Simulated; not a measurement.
# Si on Au(111): change of the work function, part 2 of 4

How does Si on the fcc site change the work function of Au(111) as the layer fills?

Plane-wave DFT, PBE, built-in PAW.

So far, work function, upper face (eV): step 2 (the clean slab) 5.16.

## (3) Adsorbate added, k-mesh 4×4×1, coverage 0.111 ML

System of this step: Si/Au(111). The cell holds 37 atoms: 36 Au and 1 Si. Cell: a = 8.655 Å, b = 8.655 Å, c = 27.215 Å, α = 90.0°, β = 90.0°, γ = 60.0°. Vacuum lies along c.

The clean slab as it ended is repeated in the plane and the adsorbate is set on one face; the cell's size fixes the coverage, and the k-mesh shrinks with it to keep the sampling density about even. Adsorbate and upper layers relax, since the dipole depends on the height.

The input, input.yaml:

```yaml
crystal:
  lattice:
    - [8.6549870016, 0.0, 0.0]
    - [4.3274935008, 7.4954386128, 0.0]
    - [0.0, 0.0, 27.215119582]
  atoms:
    - { symbol: Au, position: [0.0, 0.0, 0.3306985285] }
    - { symbol: Au, position: [0.1111111111, 0.1111111111, 0.4172529562] }
    - { symbol: Au, position: [0.2222222222, 0.2222222222, 0.5067989748] }
    - { symbol: Au, position: [0.0, 0.0, 0.5986411128] }
    - { symbol: Au, position: [0.0, 0.3333333333, 0.3306985285] }
    - { symbol: Au, position: [0.1111111111, 0.4444444444, 0.4172529562] }
    - { symbol: Au, position: [0.2222222222, 0.5555555556, 0.5067989748] }
    - { symbol: Au, position: [0.0, 0.3333333333, 0.5986411128] }
    - { symbol: Au, position: [0.0, 0.6666666667, 0.3306985285] }
    - { symbol: Au, position: [0.1111111111, 0.7777777778, 0.4172529562] }
    - { symbol: Au, position: [0.2222222222, 0.8888888889, 0.5067989748] }
    - { symbol: Au, position: [0.0, 0.6666666667, 0.5986411128] }
    - { symbol: Au, position: [0.3333333333, 0.0, 0.3306985285] }
    - { symbol: Au, position: [0.4444444444, 0.1111111111, 0.4172529562] }
    - { symbol: Au, position: [0.5555555556, 0.2222222222, 0.5067989748] }
    - { symbol: Au, position: [0.3333333333, 0.0, 0.5986411128] }
    - { symbol: Au, position: [0.3333333333, 0.3333333333, 0.3306985285] }
    - { symbol: Au, position: [0.4444444444, 0.4444444444, 0.4172529562] }
    - { symbol: Au, position: [0.5555555556, 0.5555555556, 0.5067989748] }
    - { symbol: Au, position: [0.3333333333, 0.3333333333, 0.5986411128] }
    - { symbol: Au, position: [0.3333333333, 0.6666666667, 0.3306985285] }
    - { symbol: Au, position: [0.4444444444, 0.7777777778, 0.4172529562] }
    - { symbol: Au, position: [0.5555555556, 0.8888888889, 0.5067989748] }
    - { symbol: Au, position: [0.3333333333, 0.6666666667, 0.5986411128] }
    - { symbol: Au, position: [0.6666666667, 0.0, 0.3306985285] }
    - { symbol: Au, position: [0.7777777778, 0.1111111111, 0.4172529562] }
    - { symbol: Au, position: [0.8888888889, 0.2222222222, 0.5067989748] }
    - { symbol: Au, position: [0.6666666667, 0.0, 0.5986411128] }
    - { symbol: Au, position: [0.6666666667, 0.3333333333, 0.3306985285] }
    - { symbol: Au, position: [0.7777777778, 0.4444444444, 0.4172529562] }
    - { symbol: Au, position: [0.8888888889, 0.5555555556, 0.5067989748] }
    - { symbol: Au, position: [0.6666666667, 0.3333333333, 0.5986411128] }
    - { symbol: Au, position: [0.6666666667, 0.6666666667, 0.3306985285] }
    - { symbol: Au, position: [0.7777777778, 0.7777777778, 0.4172529562] }
    - { symbol: Au, position: [0.8888888889, 0.8888888889, 0.5067989748] }
    - { symbol: Au, position: [0.6666666667, 0.6666666667, 0.5986411128] }
    - { symbol: Si, position: [0.1111111111, 0.1111111111, 0.6693014715] }
kpoints:
  mp_grid: { grid: [4, 4, 1] }
hamiltonian:
  xc: pbe
scf:
  occupations: { method: fermi_dirac, width: 0.1 }
  convergence: { dr2_threshold: 1.0e-08 }
efield:
  axis: 3
  dipole_correction: true
  ramp_position: 0.97
  ramp_width: 0.06
relax:
  f_tol: 0.02
  max_steps: 60
  constraints:
    - { sites: [0, 1, 4, 5, 8, 9, 12, 13, 16, 17, 20, 21, 24, 25, 28, 29, 32, 33] }
output:
  write_potential: true
  write_density: true
  volumetric_format: npy
```

On the command line:

```bash
$ dft run input.yaml --threads 4 --pin off --max-ram 16384MiB --backend cpu --events-out ev --progress --plain --runs-dir out
```

Numbers of over 12 decimals in the logs are rounded to 6 here.

Output:

```text
[...]
Crystal: 37 atoms, lattice volume = 1765.524 Å³
Basis set: ecut = 420 eV, 34513 PW (Γ), exchange–correlation on 120×120×384 points (8 copies of the dense FFT grid, shifted against one another)
Bands: 413, of which v1, the nominal top of the filled ones, is band 344 counted from 1 (343 counted from 0)
Symmetry: 6 space group operations
[...]
k-points: 4 of 16 (time reversal used)
[...]
SCF iter   1: F=—  HF=-474005.354293 eV  |F-HF|=—  |Δ(HF+E_count)|=         —  Δρ=3.04e-3  dr2=2.68e0  ethr=1.77e-3  p=0.059 e·Å  D=6.08e-3 V/Å  ΔV_dip=-0.17 eV  dr2_dipole=1.19e-2  V_vac-E_F(+/−)=4.50/4.67 eV  ⟨swp⟩=6.5  Hψ=6612  notcnv=0  defer=163
[...]
SCF iter  10: F=-474005.249592 eV  HF=-474005.249592 eV  |F-HF|=2.31e-8  |Δ(HF+E_count)|=   1.58e-7  Δρ=2.44e-7  dr2=1.44e-9  ethr=1.45e-12  p=0.092 e·Å  D=9.44e-3 V/Å  ΔV_dip=-0.26 eV  dr2_dipole=2.88e-12  V_vac-E_F(+/−)=4.89/5.15 eV  ⟨swp⟩=9.5  Hψ=10924  notcnv=0
SCF 1 converged in 10 iterations: F = -474005.249592 eV  dr2 = 1.44e-9
[...]
relax step   1: F+E_penalty+E_count = -474005.24959174 eV  Δ(F+E_penalty+E_count) = +0.000e0 eV  max|allowed force component| = 1.249e0 eV/Å  Δτ_max = 0.0000 Å  (10 SCF iters, accepted)
[...]
SCF iter   9: F=-474005.420174 eV  HF=-474005.420174 eV  |F-HF|=1.80e-8  |Δ(HF+E_count)|=   9.07e-8  Δρ=3.11e-7  dr2=3.99e-9  ethr=1.45e-12  p=0.061 e·Å  D=6.29e-3 V/Å  ΔV_dip=-0.17 eV  dr2_dipole=1.73e-11  V_vac-E_F(+/−)=4.98/5.15 eV  ⟨swp⟩=9.5  Hψ=10732  notcnv=0
SCF 2 converged in 9 iterations: F = -474005.420174 eV  dr2 = 3.99e-9
relax step   2: F+E_penalty+E_count = -474005.42017444 eV  Δ(F+E_penalty+E_count) = -1.706e-1 eV  max|allowed force component| = 5.845e-1 eV/Å  Δτ_max = 0.1664 Å  (9 SCF iters, accepted)
SCF iter   1: F=—  HF=-474005.467710 eV  |F-HF|=—  |Δ(HF+E_count)|=         —  Δρ=1.55e-3  dr2=6.36e-2  ethr=9.90e-5  p=0.061 e·Å  D=6.28e-3 V/Å  ΔV_dip=-0.17 eV  dr2_dipole=4.67e-4  V_vac-E_F(+/−)=4.97/5.14 eV  ⟨swp⟩=6.0  Hψ=5231  notcnv=0  defer=164
[...]
SCF iter   9: F=-474005.457556 eV  HF=-474005.457556 eV  |F-HF|=1.34e-8  |Δ(HF+E_count)|=   5.80e-8  Δρ=2.50e-7  dr2=2.24e-9  ethr=1.45e-12  p=0.060 e·Å  D=6.10e-3 V/Å  ΔV_dip=-0.17 eV  dr2_dipole=7.90e-11  V_vac-E_F(+/−)=4.98/5.15 eV  ⟨swp⟩=9.0  Hψ=10512  notcnv=0
SCF 3 converged in 9 iterations: F = -474005.457556 eV  dr2 = 2.24e-9
relax step   3: F+E_penalty+E_count = -474005.45755624 eV  Δ(F+E_penalty+E_count) = -3.738e-2 eV  max|allowed force component| = 4.102e-1 eV/Å  Δτ_max = 0.1106 Å  (9 SCF iters, accepted)
[...]
relax step   4: F+E_penalty+E_count = -474005.46816778 eV  Δ(F+E_penalty+E_count) = -1.061e-2 eV  max|allowed force component| = 2.847e-2 eV/Å  Δτ_max = 0.0340 Å  (7 SCF iters, accepted)
SCF iter   1: F=—  HF=-474005.468423 eV  |F-HF|=—  |Δ(HF+E_count)|=         —  Δρ=9.98e-5  dr2=1.95e-4  ethr=4.32e-7  p=0.061 e·Å  D=6.23e-3 V/Å  ΔV_dip=-0.17 eV  dr2_dipole=8.56e-6  V_vac-E_F(+/−)=4.98/5.15 eV  ⟨swp⟩=5.2  Hψ=5863  notcnv=0  defer=151
[...]
SCF iter   6: F=-474005.468373 eV  HF=-474005.468373 eV  |F-HF|=2.14e-8  |Δ(HF+E_count)|=   8.36e-8  Δρ=3.53e-7  dr2=3.45e-9  ethr=1.45e-12  p=0.061 e·Å  D=6.27e-3 V/Å  ΔV_dip=-0.17 eV  dr2_dipole=5.02e-11  V_vac-E_F(+/−)=4.98/5.15 eV  ⟨swp⟩=9.8  Hψ=11116  notcnv=0
SCF 5 converged in 6 iterations: F = -474005.468373 eV  dr2 = 3.45e-9
relax step   5: F+E_penalty+E_count = -474005.46837303 eV  Δ(F+E_penalty+E_count) = -2.052e-4 eV  max|allowed force component| = 2.178e-3 eV/Å  Δτ_max = 0.0055 Å  (6 SCF iters, accepted)
NSCF: frozen V_eff on 4 k-points
[...]
WARN: The output density's exchange-correlation potential varies sharply where the density is thin. Do not read a vacuum level from v_tot or v_xc, or from such a field of the output density. On a cell that repeats whose density bears no net charge and no dipole along the vacuum's axis use v_es (v_loc + v_h of the components); under efield.dipole_correction with no amplitude use v_es + v_field, which holds any externa [...]
SCF converged after 6 iterations
Free energy (F): -474005.468373 eV
[...]
Internal energy: -474004.912036 eV  (E = F + TS)
E sigma→0 (E₀):  -474005.190205 eV
Entropy (-TS):   -0.556337 eV (-15.036 meV/atom)
Fermi energy:    3.975355 eV
Dipole field:    D = 0.006271 V/Å  (p = 0.061185 e·Å, saw-weighted, corrected)
Work function:   Φ+ = 4.9754 eV   Φ− = 5.1461 eV
[...]
--- Forces (eV/Å), atoms counted from 1 ---
  atom   1  Au     0.03003255     0.01733930    -0.49281229
  atom   2  Au     0.00000000     0.00000000     0.46851231
  atom   3  Au    -0.00014552    -0.00008402    -0.00032931
  atom   4  Au    -0.00000505    -0.00000291     0.00078997
  atom   5  Au     0.00000000    -0.03467860    -0.49281229
  atom   6  Au     0.02486086    -0.01781646     0.49727080
  atom   7  Au     0.00021554    -0.00012444     0.00045342
  atom   8  Au    -0.00000000     0.00000583     0.00078997
  atom   9  Au    -0.02498520     0.01442521    -0.48310975
  atom  10  Au     0.02785994    -0.01262191     0.49727080
  atom  11  Au     0.00000000     0.00016804    -0.00032931
  atom  12  Au    -0.00032493     0.00018760     0.00073505
  atom  13  Au    -0.03003255     0.01733930    -0.49281229
  atom  14  Au    -0.00299908     0.03043837     0.49727080
  atom  15  Au     0.00000000     0.00024888     0.00045342
  atom  16  Au     0.00000505    -0.00000291     0.00078997
  atom  17  Au     0.00471465     0.00272201    -0.48377155
  atom  18  Au     0.00000000     0.00000000     0.49069052
  atom  19  Au    -0.00021554    -0.00012444     0.00045342
  atom  20  Au    -0.00001049    -0.00000606    -0.00217770
  atom  21  Au     0.00000000    -0.00544401    -0.48377155
  atom  22  Au    -0.02785994    -0.01262191     0.49727080
  atom  23  Au     0.00001845    -0.00001065     0.00023504
  atom  24  Au     0.00000000     0.00001212    -0.00217770
  atom  25  Au    -0.00000000    -0.02885042    -0.48310975
  atom  26  Au     0.00299908     0.03043837     0.49727080
  atom  27  Au     0.00014552    -0.00008402    -0.00032931
  atom  28  Au     0.00000000    -0.00037520     0.00073505
  atom  29  Au    -0.00471465     0.00272201    -0.48377155
  atom  30  Au    -0.02486086    -0.01781646     0.49727080
  atom  31  Au    -0.00000000     0.00002130     0.00023504
  atom  32  Au     0.00001049    -0.00000606    -0.00217770
  atom  33  Au     0.02498520     0.01442521    -0.48310975
  atom  34  Au    -0.00000000     0.00000000     0.43663164
  atom  35  Au    -0.00001845    -0.00001065     0.00023504
  atom  36  Au     0.00032493     0.00018760     0.00073505
  atom  37  Si     0.00000000     0.00000000     0.00053075
  max |Σ_I F_I| component: 2.87e-5 eV/Å
--- Band table (eV) ---
  k-point 0: bands = [... 340 lower, 2.8108, 2.8108, 2.8353, 3.1666, 3.1666, 3.1954, 3.2379, 4.1521, ... 65 higher]
  k-point 1: bands = [... 340 lower, 2.8477, 2.9344, 3.0432, 3.2330, 3.7226, 3.8401, 4.2106, 4.3566, ... 65 higher]
  k-point 2: bands = [... 340 lower, 3.9428, 3.9475, 3.9556, 3.9695, 4.2091, 4.2560, 4.3896, 4.4592, ... 65 higher]
  k-point 3: bands = [... 340 lower, 3.8393, 3.9453, 3.9664, 3.9889, 4.1069, 4.1589, 4.3539, 4.4355, ... 65 higher]
--- Relaxed structure (5 steps of the walk, 5 accepted, 0 SCFs on fresh bases) ---
  F+E_penalty+E_count = -474005.46837303 eV   max|allowed force component| = 2.178e-3 eV/Å
  atoms:
    - { symbol: Au, position: [1.1111113280699722e-11, 1.111111328069972e-11, 0.3306985285] }
    - { symbol: Au, position: [0.111111, 0.111111, 0.417253] }
    - { symbol: Au, position: [0.221464, 0.221464, 0.507562] }
    - { symbol: Au, position: [-0.00597576, -0.00597576, 0.601509] }
    - { symbol: Au, position: [1.1111112030448567e-11, 0.333333, 0.3306985285] }
    - { symbol: Au, position: [0.111111, 0.444444, 0.417253] }
    - { symbol: Au, position: [0.221526, 0.555904, 0.506725] }
    - { symbol: Au, position: [-0.00597576, 0.345285, 0.601509] }
    - { symbol: Au, position: [-2.2222168549745902e-11, 0.666667, 0.3306985285] }
    - { symbol: Au, position: [0.111111, 0.777778, 0.417253] }
    - { symbol: Au, position: [0.221464, 0.890406, 0.507562] }
    - { symbol: Au, position: [-0.000264311, 0.666799, 0.599068] }
    - { symbol: Au, position: [0.333333, 1.111111328069972e-11, 0.3306985285] }
    - { symbol: Au, position: [0.444444, 0.111111, 0.417253] }
    - { symbol: Au, position: [0.555904, 0.221526, 0.506725] }
    - { symbol: Au, position: [0.345285, -0.00597576, 0.601509] }
    - { symbol: Au, position: [0.333333, 0.333333, 0.3306985285] }
    - { symbol: Au, position: [0.444444, 0.444444, 0.417253] }
    - { symbol: Au, position: [0.555904, 0.555904, 0.506725] }
    - { symbol: Au, position: [0.334296, 0.334296, 0.598806] }
    - { symbol: Au, position: [0.333333, 0.666667, 0.3306985285] }
    - { symbol: Au, position: [0.444444, 0.777778, 0.417253] }
    - { symbol: Au, position: [0.555154, 0.889090, 0.506817] }
    - { symbol: Au, position: [0.334296, 0.664741, 0.598806] }
    - { symbol: Au, position: [0.666667, -2.2222204306928896e-11, 0.3306985285] }
    - { symbol: Au, position: [0.777778, 0.111111, 0.417253] }
    - { symbol: Au, position: [0.890406, 0.221464, 0.507562] }
    - { symbol: Au, position: [0.666799, -0.000264311, 0.599068] }
    - { symbol: Au, position: [0.666667, 0.333333, 0.3306985285] }
    - { symbol: Au, position: [0.777778, 0.444444, 0.417253] }
    - { symbol: Au, position: [0.889090, 0.555154, 0.506817] }
    - { symbol: Au, position: [0.664741, 0.334296, 0.598806] }
    - { symbol: Au, position: [0.666667, 0.666667, 0.3306985285] }
    - { symbol: Au, position: [0.777778, 0.777778, 0.417253] }
    - { symbol: Au, position: [0.889090, 0.889090, 0.506817] }
    - { symbol: Au, position: [0.666799, 0.666799, 0.599068] }
    - { symbol: Si, position: [0.111111, 0.111111, 0.662457] }
```

Run time: 14 min. Hardware: 4 threads of Arm Neoverse V1, shared host; peak memory 12 GiB; 43 min of CPU time.

Relaxation path:

```csv
step,energy less that of the first step (eV),largest force component (eV/Å)
1,0.0000,1.2494
2,-0.1706,0.5845
3,-0.2080,0.4102
4,-0.2186,0.0285
5,-0.2188,0.0022
```

Forces are held to the 6 operations that the run works with; a distortion that breaks them can't arise in this run.

The atoms that moved most (Å):

```csv
atom,dx,dy,dz,length
Si37,0.000,0.000,-0.186,0.186
Au4,-0.078,-0.045,0.078,0.119
Au8,0.000,0.090,0.078,0.119
Au16,0.078,-0.045,0.078,0.119
Au27,0.010,-0.006,0.021,0.024
Au11,0.000,0.011,0.021,0.024
Au3,-0.010,-0.006,0.021,0.024
Au24,0.000,-0.014,0.004,0.015
```

Final coordinates:

```
Au Si
1.0
     8.65499    0.00000    0.00000
     4.32749    7.49544    0.00000
     0.00000    0.00000   27.21512
Au Si
36 1
Direct
  0.00000 0.00000 0.33070
  0.11111 0.11111 0.41725
  0.22146 0.22146 0.50756
  0.99402 0.99402 0.60151
  0.00000 0.33333 0.33070
  0.11111 0.44444 0.41725
  0.22153 0.55590 0.50672
  0.99402 0.34528 0.60151
  0.00000 0.66667 0.33070
  0.11111 0.77778 0.41725
  0.22146 0.89041 0.50756
  0.99974 0.66680 0.59907
  0.33333 0.00000 0.33070
  0.44444 0.11111 0.41725
  0.55590 0.22153 0.50672
  0.34528 0.99402 0.60151
  0.33333 0.33333 0.33070
  0.44444 0.44444 0.41725
  0.55590 0.55590 0.50672
  0.33430 0.33430 0.59881
  0.33333 0.66667 0.33070
  0.44444 0.77778 0.41725
  0.55515 0.88909 0.50682
  0.33430 0.66474 0.59881
  0.66667 0.00000 0.33070
  0.77778 0.11111 0.41725
  0.89041 0.22146 0.50756
  0.66680 0.99974 0.59907
  0.66667 0.33333 0.33070
  0.77778 0.44444 0.41725
  0.88909 0.55515 0.50682
  0.66474 0.33430 0.59881
  0.66667 0.66667 0.33070
  0.77778 0.77778 0.41725
  0.88909 0.88909 0.50682
  0.66680 0.66680 0.59907
  0.11111 0.11111 0.66246
```

This step gave:

* energy at zero smearing: -474005.1902 eV
* work function, upper face: 4.975 eV
* work function, lower face: 5.146 eV
* dipole along the normal: 0.06119 e·Å
* step between the vacuum levels: -0.1707 eV

Running mean over 2.356 Å of the planar mean; the ramp of the sawtooth is left out. Electron's electrostatic potential energy less the Fermi level against z:

z (Å), electron's electrostatic potential energy less the Fermi level (eV) and a bar from the least value:
```
      3.5       5.15 ##############################
      4.0       5.15 ##############################
      4.5       5.15 ##############################
      5.0       5.14 ##############################
      5.5       5.13 ##############################
      6.0       5.08 ##############################
      6.5       4.90 #############################
      7.0       4.07 ############################
      7.5       1.12 #####################
      8.0      -3.41 ###########
      8.5      -7.04 ####
      9.0      -8.25 #
      9.5      -8.52 
     10.0      -8.61 
     10.5      -8.67 
     11.0      -8.70 
     11.5      -8.63 
     12.0      -8.21 #
     12.5      -7.90 ##
     13.0      -8.03 #
     13.5      -8.44 #
     14.0      -8.41 #
     14.5      -7.66 ##
     15.0      -7.12 ###
     15.5      -7.42 ###
     16.0      -8.22 #
     16.5      -8.30 #
     17.0      -6.79 ####
     17.5      -2.92 #############
     18.0       1.20 #####################
     18.5       3.27 ##########################
     19.0       4.01 ############################
     19.5       4.55 #############################
     20.0       4.85 #############################
     20.5       4.94 ##############################
     21.0       4.97 ##############################
     21.5       4.97 ##############################
     22.0       4.97 ##############################
     22.5       4.98 ##############################
     23.0       4.98 ##############################
     23.5       4.98 ##############################
     24.0       4.98 ##############################
```

The relaxation took 5 steps and lowered the energy by 0.22 eV; the largest force on the free atoms ends at 0.0022 eV/Å.

The covered face has 4.98 eV, -0.19 eV against the clean one; the bare back face has moved by +0.06 eV, a measure of how thin the slab is.

(Continued in part 3 of 4.)

[Logs are printed without paths, hosts, clocks, repeated set-up lines and the standing remarks that a program may print on its own settings, such as how far it seeks lower states.]

[Hosts, paths, dates, database ids (printed as entryN), source tags and the programs' standing remarks are cut or masked in the printed files.]

[Maps of the electrostatic potential energy from the program leave out the sawtooth potential of an applied field or a dipole correction, so their vacuum need not be flat; planar profiles and work functions include it.]
